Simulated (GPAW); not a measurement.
**Sc2CCl2 MXene monolayer: work function by functional and basis**

Aim: the work function of both faces of Sc2CCl2 MXene monolayer, and its spread over functionals and bases. Where a layer proves gapped, the work function hangs on where the smearing puts the Fermi level, and the band edges take its place.

Method: GPAW, PAW setups; layer in a repeated cell with vacuum, relaxation of atoms and in-plane cell, in the first sound run; inputs show where later runs differ, in GPAW 26.7.0.

### Step 1. Starting point

The cell holds 5 atoms: 2 Cl, 2 Sc and 1 C. Its edges and angles: a = 3.226 Å, b = 3.226 Å, c = 24.029 Å, α = 90.0°, β = 90.0°, γ = 120.0°. Vacuum lies along c.

Coordinates:

```cif
data_structure
_symmetry_space_group_name_H-M 'P 1'
_symmetry_Int_Tables_number 1
_cell_length_a 3.2261
_cell_length_b 3.2261
_cell_length_c 24.0291
_cell_angle_alpha 90.000
_cell_angle_beta 90.000
_cell_angle_gamma 120.000
_cell_volume 216.58
loop_
_atom_site_label
_atom_site_type_symbol
_atom_site_fract_x
_atom_site_fract_y
_atom_site_fract_z
_atom_site_occupancy
Cl1 Cl 0.33333 0.66667 0.37455 1
Sc2 Sc 0.66667 0.33333 0.44703 1
C3 C 0.00000 0.00000 0.50000 1
Sc4 Sc 0.33333 0.66667 0.55297 1
Cl5 Cl 0.66667 0.33333 0.62546 1
```

### Step 2. Relaxing the atoms

Forces are removed first; all later runs use this geometry.

Contents of run.py:

```python
import json
import numpy as np
from ase import Atoms
from ase.filters import FrechetCellFilter
from ase.optimize import BFGS
from gpaw import GPAW, PW

slab = Atoms(
    ['Cl', 'Sc', 'C', 'Sc', 'Cl'],
    positions=[
        [-0.00000, 1.86258, 9.00000],
        [1.61304, 0.93129, 10.74164],
        [0.00000, 0.00000, 12.01456],
        [-0.00000, 1.86258, 13.28749],
        [1.61304, 0.93129, 15.02913]],
    cell=[[3.22608, 0.0, 0.0], [-1.61304, 2.79387, 0.0], [0.0, 0.0, 24.0291]],
    pbc=[True, True, True])

slab.calc = GPAW(mode=PW(600), xc='PBE', kpts={'size': (12, 12, 1), 'gamma': True},
                 occupations={'name': 'fermi-dirac', 'width': 0.05}, nbands='160%',
                 convergence={'density': 1e-05}, maxiter=200,
                 symmetry={'tolerance': 1e-3}, txt='slab.txt')
result = {}
# The in-plane cell is free; stress needs a cell that repeats along all three vectors
path = []
opt = BFGS(FrechetCellFilter(slab, mask=[1, 1, 0, 0, 0, 1]), maxstep=0.2)
opt.attach(lambda: path.append((slab.get_potential_energy(), slab.positions.tolist(), slab.get_forces().tolist())))
result['relaxed'] = bool(opt.run(fmax=0.02, steps=45))
result['path'] = path
result['cell'] = slab.cell.tolist()
print('in-plane lattice', slab.cell.cellpar().round(4)[[0, 1, 5]])
energy = slab.get_potential_energy()
fermi = slab.calc.get_fermi_level()
v = slab.calc.get_electrostatic_potential().mean((0, 1)) - fermi
n = slab.calc.get_pseudo_density().mean((0, 1))
L = slab.cell[2, 2]
z = np.arange(len(v)) * L / len(v)
low, high = slab.positions[:, 2].min(), slab.positions[:, 2].max()
below, above = np.interp([low - 6.8, high + 6.8], z, v)
slopes = [np.interp(x, z, np.gradient(v, z)) for x in (low - 6.8, high + 6.8)]
eps = np.array([[slab.calc.get_eigenvalues(k, s) for k in range(len(slab.calc.get_ibz_k_points()))]
                for s in range(slab.calc.get_number_of_spins())]) - fermi
top, bottom = eps[eps < 0].max(), eps[eps > 0].min()
dipole = slab.get_dipole_moment()[2]
print(f'energy {energy:.4f} eV, Fermi level {fermi:.4f} eV, dipole {dipole:.5f} e A')
print(f'potential 6.8 A off the faces, from the Fermi level: lower {below:.4f} eV, upper {above:.4f} eV')
print(f'slope of the potential there: lower {slopes[0]:.5f}, upper {slopes[1]:.5f} eV/A')
print(f'nearest levels on the mesh: {top:.4f} and {bottom:.4f} eV')
print('magnetic moment', round(slab.get_magnetic_moment(), 3))
result.update(energy=energy, fermi=fermi, dipole=dipole, below=below, above=above, slopes=slopes, edges=[top, bottom],
              z=z.tolist(), v=v.tolist(), n=n.tolist(), positions=slab.positions.tolist(),
              forces=slab.get_forces(apply_constraint=False).tolist(), moments=slab.get_magnetic_moments().tolist())
json.dump(result, open('result.json', 'w'))
```

Command:

```
OMP_NUM_THREADS=1 OPENBLAS_NUM_THREADS=1 python run.py
```

The program printed:

```text
Step          Energy          fmax
BFGS:    0      -29.480005        1.664522
BFGS:    1      -29.556620        1.514942
BFGS:    2      -29.935275        0.427142
BFGS:    3      -29.971008        0.465278
BFGS:    4      -29.979546        0.420578
BFGS:    5      -29.995138        0.261341
BFGS:    6      -30.005836        0.289004
BFGS:    7      -30.012050        0.265140
BFGS:    8      -30.014639        0.142701
BFGS:    9      -30.015370        0.035044
BFGS:   10      -30.015501        0.006144
in-plane lattice [  3.4416   3.4416 120.    ]
energy -30.0155 eV, Fermi level -1.5183 eV, dipole 0.00046 e A
potential 6.8 A off the faces, from the Fermi level: lower 5.5151 eV, upper 5.5137 eV
slope of the potential there: lower 0.00033, upper 0.00029 eV/A
nearest levels on the mesh: -0.4484 and 0.4443 eV
magnetic moment 0.0
```

Elapsed: 7.9 min, on 1 thread of Intel Xeon Platinum 8559C (Emerald Rapids), shared host; peak memory 0.51 GiB.

Numbers from this step:

```yaml
dipole_along_the_normal: 4.60e-4 e·Å
levels_nearest_the_fermi_level_on_the_mesh: -0.4484, 0.4443 eV from the Fermi level
```

The electrostatic potential energy of an electron (without an applied field's), less the Fermi level, planar mean oscillates, so the rows of the table below give means over windows of 1.72 Å about each position, cut where the curve ends. Its maxima inside the range that stand out by 2 % of the span (Å: eV): 9.9: -2.69, 11.6: -4.10, 12.4: -4.10, 14.2: -2.70. Its minima: 9.1: -15.4, 10.8: -12.7, 12.0: -8.13, 13.2: -12.7, 14.9: -15.4.

Electrostatic potential energy of an electron (without an applied field's), less the Fermi level, planar mean against z; means over each step:

```
z (Å)  electrostatic potential energy of an electron (without an applied field's), less the Fermi level, planar mean (eV)
 0.86                                                                                                                5.51
 2.58                                                                                                                5.52
 4.30                                                                                                                5.52
 6.02                                                                                                                5.51
 7.74                                                                                                                4.21
 9.46                                                                                                               -7.54
11.18                                                                                                               -8.24
12.90                                                                                                               -8.20
14.62                                                                                                               -7.39
16.34                                                                                                                4.41
18.06                                                                                                                5.51
19.78                                                                                                                5.51
21.50                                                                                                                5.51
23.22                                                                                                                5.51
```

The pseudo valence density, planar mean oscillates, so the rows of the table below give means over windows of 1.37 Å about each position, cut where the curve ends. Its maxima inside the range that stand out by 2 % of the span (Å: e/Å³): 9.4: 0.487, 10.8: 1.11, 12.0: 0.434, 13.2: 1.11, 14.6: 0.487. Its minima: 10.0: 0.288, 11.5: 0.410, 12.5: 0.410, 14.1: 0.288.

Table of pseudo valence density, planar mean by z; means over each step:

z (Å), pseudo valence density, planar mean (e/Å³) and a bar:
```
     4.79       0.00 
     6.17       0.00 
     7.54       0.03 #
     8.91       0.39 ################
    10.28       0.60 #########################
    11.65       0.50 #####################
    13.02       0.71 ##############################
    14.39       0.40 #################
    15.76       0.20 #########
    17.12       0.00 
    18.50       0.00
```

The relaxation lowered the energy of the cell by 0.536 eV (energies extrapolated to zero smearing; the optimiser's log prints free energies). The largest force left on a free atom is 0.0033 eV/Å.

### Step 3. The slab's potential

With the geometry fixed, the planar mean of the potential gives the vacuum level on each side.

This step: GPAW, PAW setups; slab in vacuum (GPAW 26.7.0).

The cell differs from the one that the last finished run ended in (c 24.029 → 23.800 Å).

Changes to run.py since step 2:

```diff
@@ -3,4 +3,2 @@
 from ase import Atoms
-from ase.filters import FrechetCellFilter
-from ase.optimize import BFGS
 from gpaw import GPAW, PW
@@ -10,23 +8,16 @@
     positions=[
-        [-0.00000, 1.86258, 9.00000],
-        [1.61304, 0.93129, 10.74164],
-        [0.00000, 0.00000, 12.01456],
-        [-0.00000, 1.86258, 13.28749],
-        [1.61304, 0.93129, 15.02913]],
-    cell=[[3.22608, 0.0, 0.0], [-1.61304, 2.79387, 0.0], [0.0, 0.0, 24.0291]],
-    pbc=[True, True, True])
+        [-0.00000, 1.98702, 9.00000],
+        [1.72081, 0.99351, 10.67011],
+        [0.00000, 0.00000, 11.90014],
+        [-0.00000, 1.98702, 13.13018],
+        [1.72081, 0.99351, 14.80029]],
+    cell=[[3.44162, -0.0, 0.0], [-1.72081, 2.98053, 0.0], [0.0, 0.0, 23.8003]],
+    pbc=[True, True, False])
 
-slab.calc = GPAW(mode=PW(600), xc='PBE', kpts={'size': (12, 12, 1), 'gamma': True},
+slab.calc = GPAW(mode=PW(500), xc='PBE', kpts={'size': (12, 12, 1), 'gamma': True},
                  occupations={'name': 'fermi-dirac', 'width': 0.05}, nbands='160%',
                  convergence={'density': 1e-05}, maxiter=200,
+                 poissonsolver={'dipolelayer': 'xy'},
                  symmetry={'tolerance': 1e-3}, txt='slab.txt')
 result = {}
-# The in-plane cell is free; stress needs a cell that repeats along all three vectors
-path = []
-opt = BFGS(FrechetCellFilter(slab, mask=[1, 1, 0, 0, 0, 1]), maxstep=0.2)
-opt.attach(lambda: path.append((slab.get_potential_energy(), slab.positions.tolist(), slab.get_forces().tolist())))
-result['relaxed'] = bool(opt.run(fmax=0.02, steps=45))
-result['path'] = path
-result['cell'] = slab.cell.tolist()
-print('in-plane lattice', slab.cell.cellpar().round(4)[[0, 1, 5]])
 energy = slab.get_potential_energy()
```

The program printed:

```text
energy -29.9881 eV, Fermi level -1.4801 eV, dipole -0.00013 e A
potential 6.8 A off the faces, from the Fermi level: lower 5.5133 eV, upper 5.5162 eV
slope of the potential there: lower 0.00004, upper -0.00004 eV/A
nearest levels on the mesh: -0.4484 and 0.4444 eV
magnetic moment 0.0
```

Run time: 51 s. Hardware: 1 thread; peak memory 0.29 GiB.

This step gave:

```
dipole along the normal                    : -1.33e-4 e·Å
levels nearest the Fermi level on the mesh : -0.4484, 0.4444 eV from the Fermi level
upper work function                        : 5.516 eV
lower work function                        : 5.513 eV
upper ionisation energy                    : 5.965 eV
```

The electrostatic potential energy of an electron (without an applied field's), less the Fermi level, planar mean oscillates, so the rows of the table below give means over windows of 1.62 Å about each position, cut where the curve ends. Its maxima inside the range that stand out by 2 % of the span (Å: eV): 9.8: -2.73, 11.4: -4.05, 12.4: -4.05, 14.0: -2.73. Its minima: 9.0: -15.3, 10.7: -12.8, 11.9: -8.13, 13.1: -12.8, 14.8: -15.3.

Electrostatic potential energy of an electron (without an applied field's), less the Fermi level, planar mean against z; means over each step:

```
z (Å)  electrostatic potential energy of an electron (without an applied field's), less the Fermi level, planar mean (eV)
 0.81                                                                                                                5.51
 2.43                                                                                                                5.51
 4.05                                                                                                                5.51
 5.67                                                                                                                5.51
 7.29                                                                                                                5.14
 8.91                                                                                                               -6.48
10.53                                                                                                               -7.90
12.15                                                                                                               -6.27
13.77                                                                                                               -7.44
15.39                                                                                                               -3.18
17.01                                                                                                                5.45
18.63                                                                                                                5.52
20.25                                                                                                                5.52
21.87                                                                                                                5.52
23.49                                                                                                                5.52
```

The pseudo valence density, planar mean oscillates, so the rows of the table below give means over windows of 1.33 Å about each position, cut where the curve ends. Its maxima inside the range that stand out by 2 % of the span (Å: e/Å³): 9.3: 0.487, 10.7: 1.11, 11.8: 0.432, 13.1: 1.11, 14.5: 0.487. Its minima: 9.9: 0.284, 11.4: 0.408, 12.4: 0.408, 13.9: 0.284.

Table of pseudo valence density, planar mean by z; means over each step:

```
z (Å)  pseudo valence density, planar mean (e/Å³)
 4.66                                      2.6e-6
 5.99                                      2.1e-4
 7.32                                      0.0202
 8.64                                       0.354
 9.98                                       0.516
11.30                                       0.599
12.64                                       0.660
13.96                                       0.459
15.30                                       0.311
16.62                                      0.0127
17.95                                      1.3e-4
19.29                                      1.7e-6
```

The layer is gapped, so the Fermi level lies somewhere inside the gap, set by smearing and numerics, and these work functions are no property of the material; the band edges below the vacuum level are. The potential is flat to 4.2e-5 eV/Å where it is read, so the vacuum is wide enough.

### Step 4. Self-consistent run: xc = "RPBE"

The same geometry under RPBE, to see how far the functional moves the levels against the vacuum.

Changes to run.py since step 3:

```diff
@@ -16,3 +16,3 @@
 
-slab.calc = GPAW(mode=PW(500), xc='PBE', kpts={'size': (12, 12, 1), 'gamma': True},
+slab.calc = GPAW(mode=PW(500), xc='RPBE', kpts={'size': (12, 12, 1), 'gamma': True},
                  occupations={'name': 'fermi-dirac', 'width': 0.05}, nbands='160%',
```

The program printed:

```text
energy -28.3679 eV, Fermi level -1.3642 eV, dipole -0.00013 e A
potential 6.8 A off the faces, from the Fermi level: lower 5.4050 eV, upper 5.4080 eV
slope of the potential there: lower 0.00004, upper -0.00004 eV/A
nearest levels on the mesh: -0.4706 and 0.4657 eV
magnetic moment 0.0
```

Run time: 52 s. Hardware: 1 thread; peak memory 0.29 GiB.

Numbers from this step:

```
levels nearest the Fermi level on the mesh : -0.4706, 0.4657 eV from the Fermi level
upper work function                        : 5.408 eV
lower work function                        : 5.405 eV
upper ionisation energy                    : 5.879 eV
```

The electrostatic potential energy of an electron (without an applied field's), less the Fermi level, planar mean oscillates, so the rows of the table below give means over windows of 1.62 Å about each position, cut where the curve ends. Its maxima inside the range that stand out by 2 % of the span (Å: eV): 9.8: -2.88, 11.4: -4.19, 12.4: -4.18, 14.0: -2.88. Its minima: 9.0: -15.4, 10.7: -12.9, 11.9: -8.27, 13.1: -12.9, 14.8: -15.4.

Electrostatic potential energy of an electron (without an applied field's), less the Fermi level, planar mean against z; means over each step:

```
z (Å)  electrostatic potential energy of an electron (without an applied field's), less the Fermi level, planar mean (eV)
 0.81                                                                                                                5.41
 2.43                                                                                                                5.41
 4.05                                                                                                                5.41
 5.67                                                                                                                5.40
 7.29                                                                                                                5.03
 8.91                                                                                                               -6.59
10.53                                                                                                               -8.04
12.15                                                                                                               -6.40
13.77                                                                                                               -7.59
15.39                                                                                                               -3.29
17.01                                                                                                                5.34
18.63                                                                                                                5.41
20.25                                                                                                                5.41
21.87                                                                                                                5.41
23.49                                                                                                                5.41
```

The pseudo valence density, planar mean oscillates, so the rows of the table below give means over windows of 1.33 Å about each position, cut where the curve ends. Its maxima inside the range that stand out by 2 % of the span (Å: e/Å³): 9.3: 0.487, 10.7: 1.11, 11.8: 0.432, 13.1: 1.11, 14.5: 0.487. Its minima: 9.9: 0.283, 11.4: 0.408, 12.4: 0.408, 13.9: 0.283.

The pseudo valence density, planar mean by z; means over each step:

z (Å), pseudo valence density, planar mean (e/Å³) and a bar:
```
     4.66       0.00 
     5.99       0.00 
     7.32       0.02 #
     8.64       0.35 ################
     9.98       0.52 #######################
    11.30       0.60 ###########################
    12.64       0.66 ##############################
    13.96       0.46 #####################
    15.30       0.31 ##############
    16.62       0.01 #
    17.95       0.00 
    19.29       0.00
```

Force by atom:

```
atom  x (eV/Å)  y (eV/Å)  z (eV/Å)   size
 Cl1     0.000     0.000    -0.217  0.217
 Sc2     0.000     0.000    -0.013  0.013
  C3     0.000     0.000     0.000  0.000
 Sc4     0.000     0.000     0.013  0.013
 Cl5     0.000     0.000     0.217  0.217
```

The highest filled level lies 0.471 eV under the Fermi level, so the ionisation energy from the upper face is 5.408 + 0.471 = 5.879 eV, against 5.965 eV in the base run.

[end of part 1 of 3]

[Logs are printed without paths, hosts, clocks, repeated set-up lines and the standing remarks that a program may print on its own settings, such as how far it seeks lower states.]

[Hosts, paths, dates, database ids (printed as entryN), source tags and the programs' standing remarks are cut or masked in the printed files.]
